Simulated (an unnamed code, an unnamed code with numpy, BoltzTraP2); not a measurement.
# RbCuF2 (invented, alpha-NaFeO2 type): band edges, effective masses and transport, part 4 of 4

Wanted: the gap, valleys, effective masses and constant-relaxation-time transport of RbCuF2 (invented, alpha-NaFeO2 type).

unnamed code; DFT LDA, scalar-relativistic, plane waves, PAW.

So far, gap on the ground-state mesh (eV): step 2 (a first look on a coarse mesh) 0.184; step 3 (rough relaxation) 0.263; step 4 (relaxation) 0.274; step 5 (tighter thresholds) 0.276; step 7 (curvature at the band edges) 0.276. Also electron density-of-states mass at 300 K (m_e): step 8 (transport from the interpolated bands) 0.558.

**9. BoltzTraP2**

A public code on the same bands checks the own sums.

This step: DFT LDA, scalar-relativistic, plane waves, PAW; rigid bands, constant relaxation time (BoltzTraP2 26.3.1).

The run is started by

```bash
btp2 -vv -n 2 interpolate -m 5 -e -0.1 -E 0.1 boltztrap.boltztrap
btp2 -vv -n 2 integrate interpolation.bt2 200:900:200
```

Numbers of over 12 decimals in the logs are rounded to 6 here.

What it wrote:

```text
[... loader messages cut ...]
INFO    │ successfully loaded a VASP calculation
INFO    │ Fermi energy: 0.346296
INFO    │ Number of independent second-order linear response tensors: 2
INFO    │ Nvalence (before BANDANA) = 42.0
INFO    │ BANDANA output
INFO    │ 16 0.290919 0.302063 True
INFO    │ 17 0.302079 0.310328 True
INFO    │ 18 0.302079 0.312090 True
INFO    │ 19 0.324058 0.341218 True
INFO    │ 20 0.327708 0.341218 True
INFO    │ 21 0.351364 0.487467 True
INFO    │ 22 0.426140 0.535477 True
INFO    │ Nvalence (after BANDANA chops off low and high lying bands) = 10.0
INFO    │ there are 580 irreducible k points in the input
INFO    │ 2900 irreducible k points have been requested
INFO    │ 12 unique rotations
INFO    │ 34800 total k points in the sphere
INFO    │ 3064 irreducible k points have been generated
INFO    │ the interpolation took 1.03 s
INFO    │ about to save the results to <dir>
INFO    │ saving the results took 0.105 s
INFO    │ successfully loaded a BT2 calculation
INFO    │ Fermi energy: 0.346296
INFO    │ sucessfully loaded interpolation.bt2
INFO    │ rebuilding the bands took 0.782 s
INFO    │ computing the DOS took 0.496 s
INFO    │ smoothing the DOS took 0.000695 s
INFO    │ Temperatures: [200. 400. 600. 800.]
INFO    │ Fermi level from DFT: 0.346296
INFO    │ Refined Fermi level: 0.346173
INFO    │ Intrinsic chemical potential for each T: [0.34617257 0.34941278 0.35118554 0.3530754 ]
INFO    │ Chemical potentials: [0.31420124 0.31451779 0.31483434 0.31515089 0.31546743 0.31578398
INFO    │  ...
INFO    │ computing the FD moments took 0.224 s
INFO    │ trace output file: interpolation.trace
INFO    │ conductivity/seebeck output file: interpolation.condtens
INFO    │ Hall coefficient output file: interpolation.halltens
INFO    │ JSON output file: interpolation.btj
```

Run time: 6.1 s. Hardware: 2 threads of Arm Neoverse V2, shared host; peak memory 0.67 GiB; 7 s of CPU time.

Resolved: 1.6 or more steps of the interpolation mesh to the thermal or Fermi wavevector, and some 400 points in the thermal shell; interpolated between the rows of .condtens and .halltens to the stated doping; y agrees with x. Transport, by row, the first 40 of 48 rows:

```
T (K)  doping (cm^-3, + holes)  mu - E_VBM (eV)  S x (uV/K)  S z (uV/K)  sigma/tau x (1/(Ω m s))  sigma/tau z (1/(Ω m s))  kappa_e/tau x (W/(m K s))  kappa_e/tau z (W/(m K s))  R_H xyz, B along z (cm³/C)  resolved by the mesh
  200                 -1.00e21            0.909       -15.3       -14.4                  4.60e19                  3.94e19                    2.45e14                    1.93e14                    -0.00661                   yes
  200                 -3.00e20           0.5691         -35       -24.9                  1.58e19                  1.29e19                    7.81e13                    6.35e13                     -0.0211                   yes
  200                 -1.00e20            0.415       -50.4       -50.3                  5.55e18                  4.35e18                    2.40e13                    2.03e13                     -0.0612                    no
  200                 -3.00e19           0.3349        -108        -105                  1.66e18                  1.33e18                    6.94e12                    5.70e12                      -0.205                    no
  200                 -1.00e19           0.2968      -182.1        -178                  5.52e17                  4.55e17                    2.15e12                    1.76e12                      -0.616                    no
  200                 -1.00e18           0.2478        -369      -367.3                  5.48e16                  4.55e16                    2.08e11                    1.64e11                       -6.21                    no
  200                  1.00e18           0.1115       756.3       662.3                  5.91e15                  7.02e14                    3.38e10                    1.23e10                        8.12                   yes
  200                  1.00e19           0.0717       565.4       512.7                  5.88e16                  6.80e15                    1.93e11                    1.70e10                       0.842                   yes
  200                  3.00e19           0.0526       471.1       418.7                  1.76e17                  2.02e16                    5.75e11                    4.80e10                       0.281                   yes
  200                  1.00e20           0.0313       368.4       315.9                  5.83e17                  6.59e16                    1.91e12                    1.58e11                      0.0843                   yes
  200                  3.00e20           0.0107       276.7       223.8                  1.72e18                  1.85e17                    5.69e12                    4.72e11                      0.0282                   yes
  200                  1.00e21          -0.0155       181.4       129.7                  5.45e18                  4.98e17                    1.87e13                    1.55e12                     0.00854                   yes
  400                 -1.00e21           0.9069       -23.7       -22.1                  4.81e19                  3.93e19                    4.78e14                    3.78e14                    -0.00631                   yes
  400                 -3.00e20           0.5655         -50         -49                  1.60e19                  1.30e19                    1.48e14                    1.21e14                     -0.0208                   yes
  400                 -1.00e20           0.4092       -94.1       -95.4                  5.40e18                  4.35e18                    4.68e13                    3.79e13                     -0.0626                   yes
  400                 -3.00e19           0.3201      -172.8      -172.9                  1.66e18                  1.33e18                    1.33e13                    1.05e13                      -0.205                    no
  400                 -1.00e19           0.2708      -247.5      -252.3                  5.98e17                  4.81e17                    6.29e12                    3.76e12                      -0.564                   yes
  400                 -1.00e18           0.2286      -279.5      -335.5                  2.16e17                  1.66e17                    7.31e12                    1.69e12                       -1.47                    no
  400                  1.00e18           0.2158      -247.9      -358.2                  1.62e17                  1.18e17                    8.97e12                    1.53e12                       -1.83                    no
  400                  1.00e19           0.1802        78.6      -363.5                  1.04e17                  4.73e16                    1.32e13                    2.03e12                       -1.47                   yes
  400                  3.00e19           0.1451       418.7      -100.5                  1.59e17                  2.71e16                    9.18e12                    3.15e12                     -0.0321                   yes
  400                  1.00e20           0.1036       438.2       295.2                  4.64e17                  4.14e16                    5.50e12                    2.19e12                      0.0733                   yes
  400                  3.00e20           0.0647       357.2       312.8                  1.36e18                  1.08e17                    8.78e12                    1.42e12                      0.0279                   yes
  400                  1.00e21           0.0196       257.7       230.4                  4.41e18                  3.28e17                    2.62e13                    2.51e12                     0.00842                   yes
  600                 -1.00e21           0.9039       -33.5       -32.5                  4.84e19                  3.92e19                    6.95e14                    5.57e14                    -0.00626                   yes
  600                 -3.00e20           0.5603       -71.5       -71.4                  1.59e19                  1.29e19                    2.12e14                    1.72e14                     -0.0208                   yes
  600                 -1.00e20           0.4001        -129        -131                  5.48e18                  4.42e18                    7.15e13                    5.50e13                     -0.0614                   yes
  600                 -3.00e19           0.3144      -184.4      -197.9                  2.16e18                  1.72e18                    4.13e13                    2.12e13                      -0.154                   yes
  600                 -1.00e19            0.286      -194.7      -227.3                  1.49e18                  1.16e18                    4.35e13                    1.52e13                      -0.217                    no
  600                 -1.00e18           0.2726      -192.3      -241.7                  1.24e18                  9.46e17                    4.71e13                    1.33e13                      -0.254                    no
  600                  1.00e18           0.2699      -190.4      -244.6                  1.20e18                  9.08e17                    4.81e13                    1.30e13                      -0.261                    no
  600                  1.00e19           0.2575      -177.7      -257.7                  1.02e18                  7.48e17                    5.34e13                    1.18e13                      -0.294                   yes
  600                  3.00e19           0.2354      -123.9      -277.8                  7.96e17                  5.26e17                    6.51e13                    1.08e13                      -0.332                   yes
  600                  1.00e20           0.1876       139.4      -270.3                  6.69e17                  2.50e17                    7.71e13                    1.36e13                      -0.179                   yes
  600                  3.00e20           0.1322       331.6       -26.2                  1.23e18                  1.60e17                    4.82e13                    1.87e13                     6.72e-4                   yes
  600                  1.00e21           0.0673       291.4       221.2                  3.70e18                  2.83e17                    3.78e13                    1.17e13                     0.00724                   yes
  800                 -1.00e21           0.8997         -44       -42.9                  4.83e19                  3.89e19                    9.04e14                    7.24e14                    -0.00625                   yes
  800                 -3.00e20           0.5539       -91.3       -91.6                  1.58e19                  1.29e19                    2.77e14                    2.21e14                     -0.0206                   yes
  800                 -1.00e20           0.4027      -142.1      -149.3                  6.36e18                  5.11e18                    1.32e14                    8.41e13                      -0.052                   yes
  800                 -3.00e19           0.3454      -159.3      -183.4                  4.00e18                  3.14e18                    1.23e14                    5.34e13                     -0.0809                   yes
```

Where its mesh resolves the carriers it lies within 2 µV/K of the own sums, in the mean over directions.

**10. Transport again, with the gap or the interpolation changed**

Another number of star functions tests whether the interpolation has settled.

This step: DFT LDA, scalar-relativistic, plane waves, PAW (unnamed code with numpy post-processing).

Numbers from this step:

| Item | Value |
| --- | --- |
| electron density-of-states mass at 300 K | 0.56 m_e, all valleys; rough where light |

Mean of the diagonal. Table of Seebeck coefficient by n-type doping:

```
n-type doping (cm^-3)  300 K (μV/K)  600 K (μV/K)  900 K (μV/K)
               1.0e17          -393          -209          -162
               1.0e18          -384          -209          -162
               3.0e18          -321          -209          -162
               1.0e19          -226          -207          -161
               3.0e19          -144          -190          -159
               1.0e20         -73.9          -130          -144
               3.0e20         -36.8         -70.9         -99.6
               1.0e21         -15.4         -32.7         -48.7
```

Mean of the diagonal. The Seebeck coefficient by p-type doping:

```
p-type doping (cm^-3)  300 K (μV/K)  600 K (μV/K)  900 K (μV/K)
               1.0e17          -381          -209          -162
               1.0e18          -226          -209          -162
               3.0e18           159          -209          -162
               1.0e19           480          -206          -163
               3.0e19           490          -176          -163
               1.0e20           402           3.1          -155
               3.0e20           310           213         -82.4
               1.0e21           212           268          97.9
```

The hot, lightly doped rows show conduction by both carriers. Its onset is set by the gap, which a semilocal level does not get right.

Settings: bands on 18×18×18 points, 678 star functions (1 a point), sums on 70×70×70; no shift of the gap.

For p-type 1e18 cm⁻³ at 900 K the Seebeck coefficient goes from -162 to -162 µV/K.

**11. Results**

```json
{
  "gap": "0.276 eV, indirect",
  "valence-band maximum": "T",
  "conduction-band minimum": "Γ",
  "electron masses (mₑ)": "0.521, 0.522, 0.649",
  "hole masses along [100], from the top branch down (mₑ)": "6.18, 1.55",
  "hole masses along [001], from the top branch down (mₑ)": "15.2, 15.2",
  "Seebeck coefficient at 300 K, n-type 1e19 cm⁻³ (x, y, z)": "-226, -226, -226 µV/K",
  "Seebeck coefficient at 300 K, p-type 1e19 cm⁻³ (x, y, z)": "575, 575, 289 µV/K"
}
```

**Reading.** RbCuF2 (invented, alpha-NaFeO2 type) has an indirect gap of 0.28 eV at this level, from T to Γ. The valence top is 2-fold degenerate, so holes have several branches whose masses depend on direction. At 1e20 cm⁻³ and 300 K the power factor over τ is larger for holes, by a factor of 2.2; equal relaxation times are assumed, which favours heavy bands. At low doping and high temperature, carriers excited across this gap cut the Seebeck coefficient and raise the Lorenz number. BoltzTraP2 and the finer own interpolation differ by 1 µV/K in the median over 9 shared points, 1 at most. Holes this heavy tend to trap themselves as small polarons, for which band transport fails. Semilocal functionals usually give gaps that are too small, and light masses that are too light along with them. Spin–orbit coupling is left out, which can shift and split bands of the heavier elements. The structure was built on a prototype and is not known to exist; its stability against other structures was not tested. The strained cells run in the unnamed code gave a negative elastic constant or turned metallic, so no strain derivatives are taken from them. An elastic constant combination is negative: this structure is mechanically unstable. Heavy hole masses rest on level differences of a few meV, which the changing plane-wave count disturbs at this cutoff; they can be off by a quarter.

[Launcher and loader lines and one remark on files are left out of these logs.]

[Logs are printed without paths, hosts, clocks, repeated set-up lines and the standing remarks that a program may print on its own settings, such as how far it seeks lower states.]

[Hosts, paths, dates, database ids (printed as entryN), source tags and the programs' standing remarks are cut or masked in the printed files.]
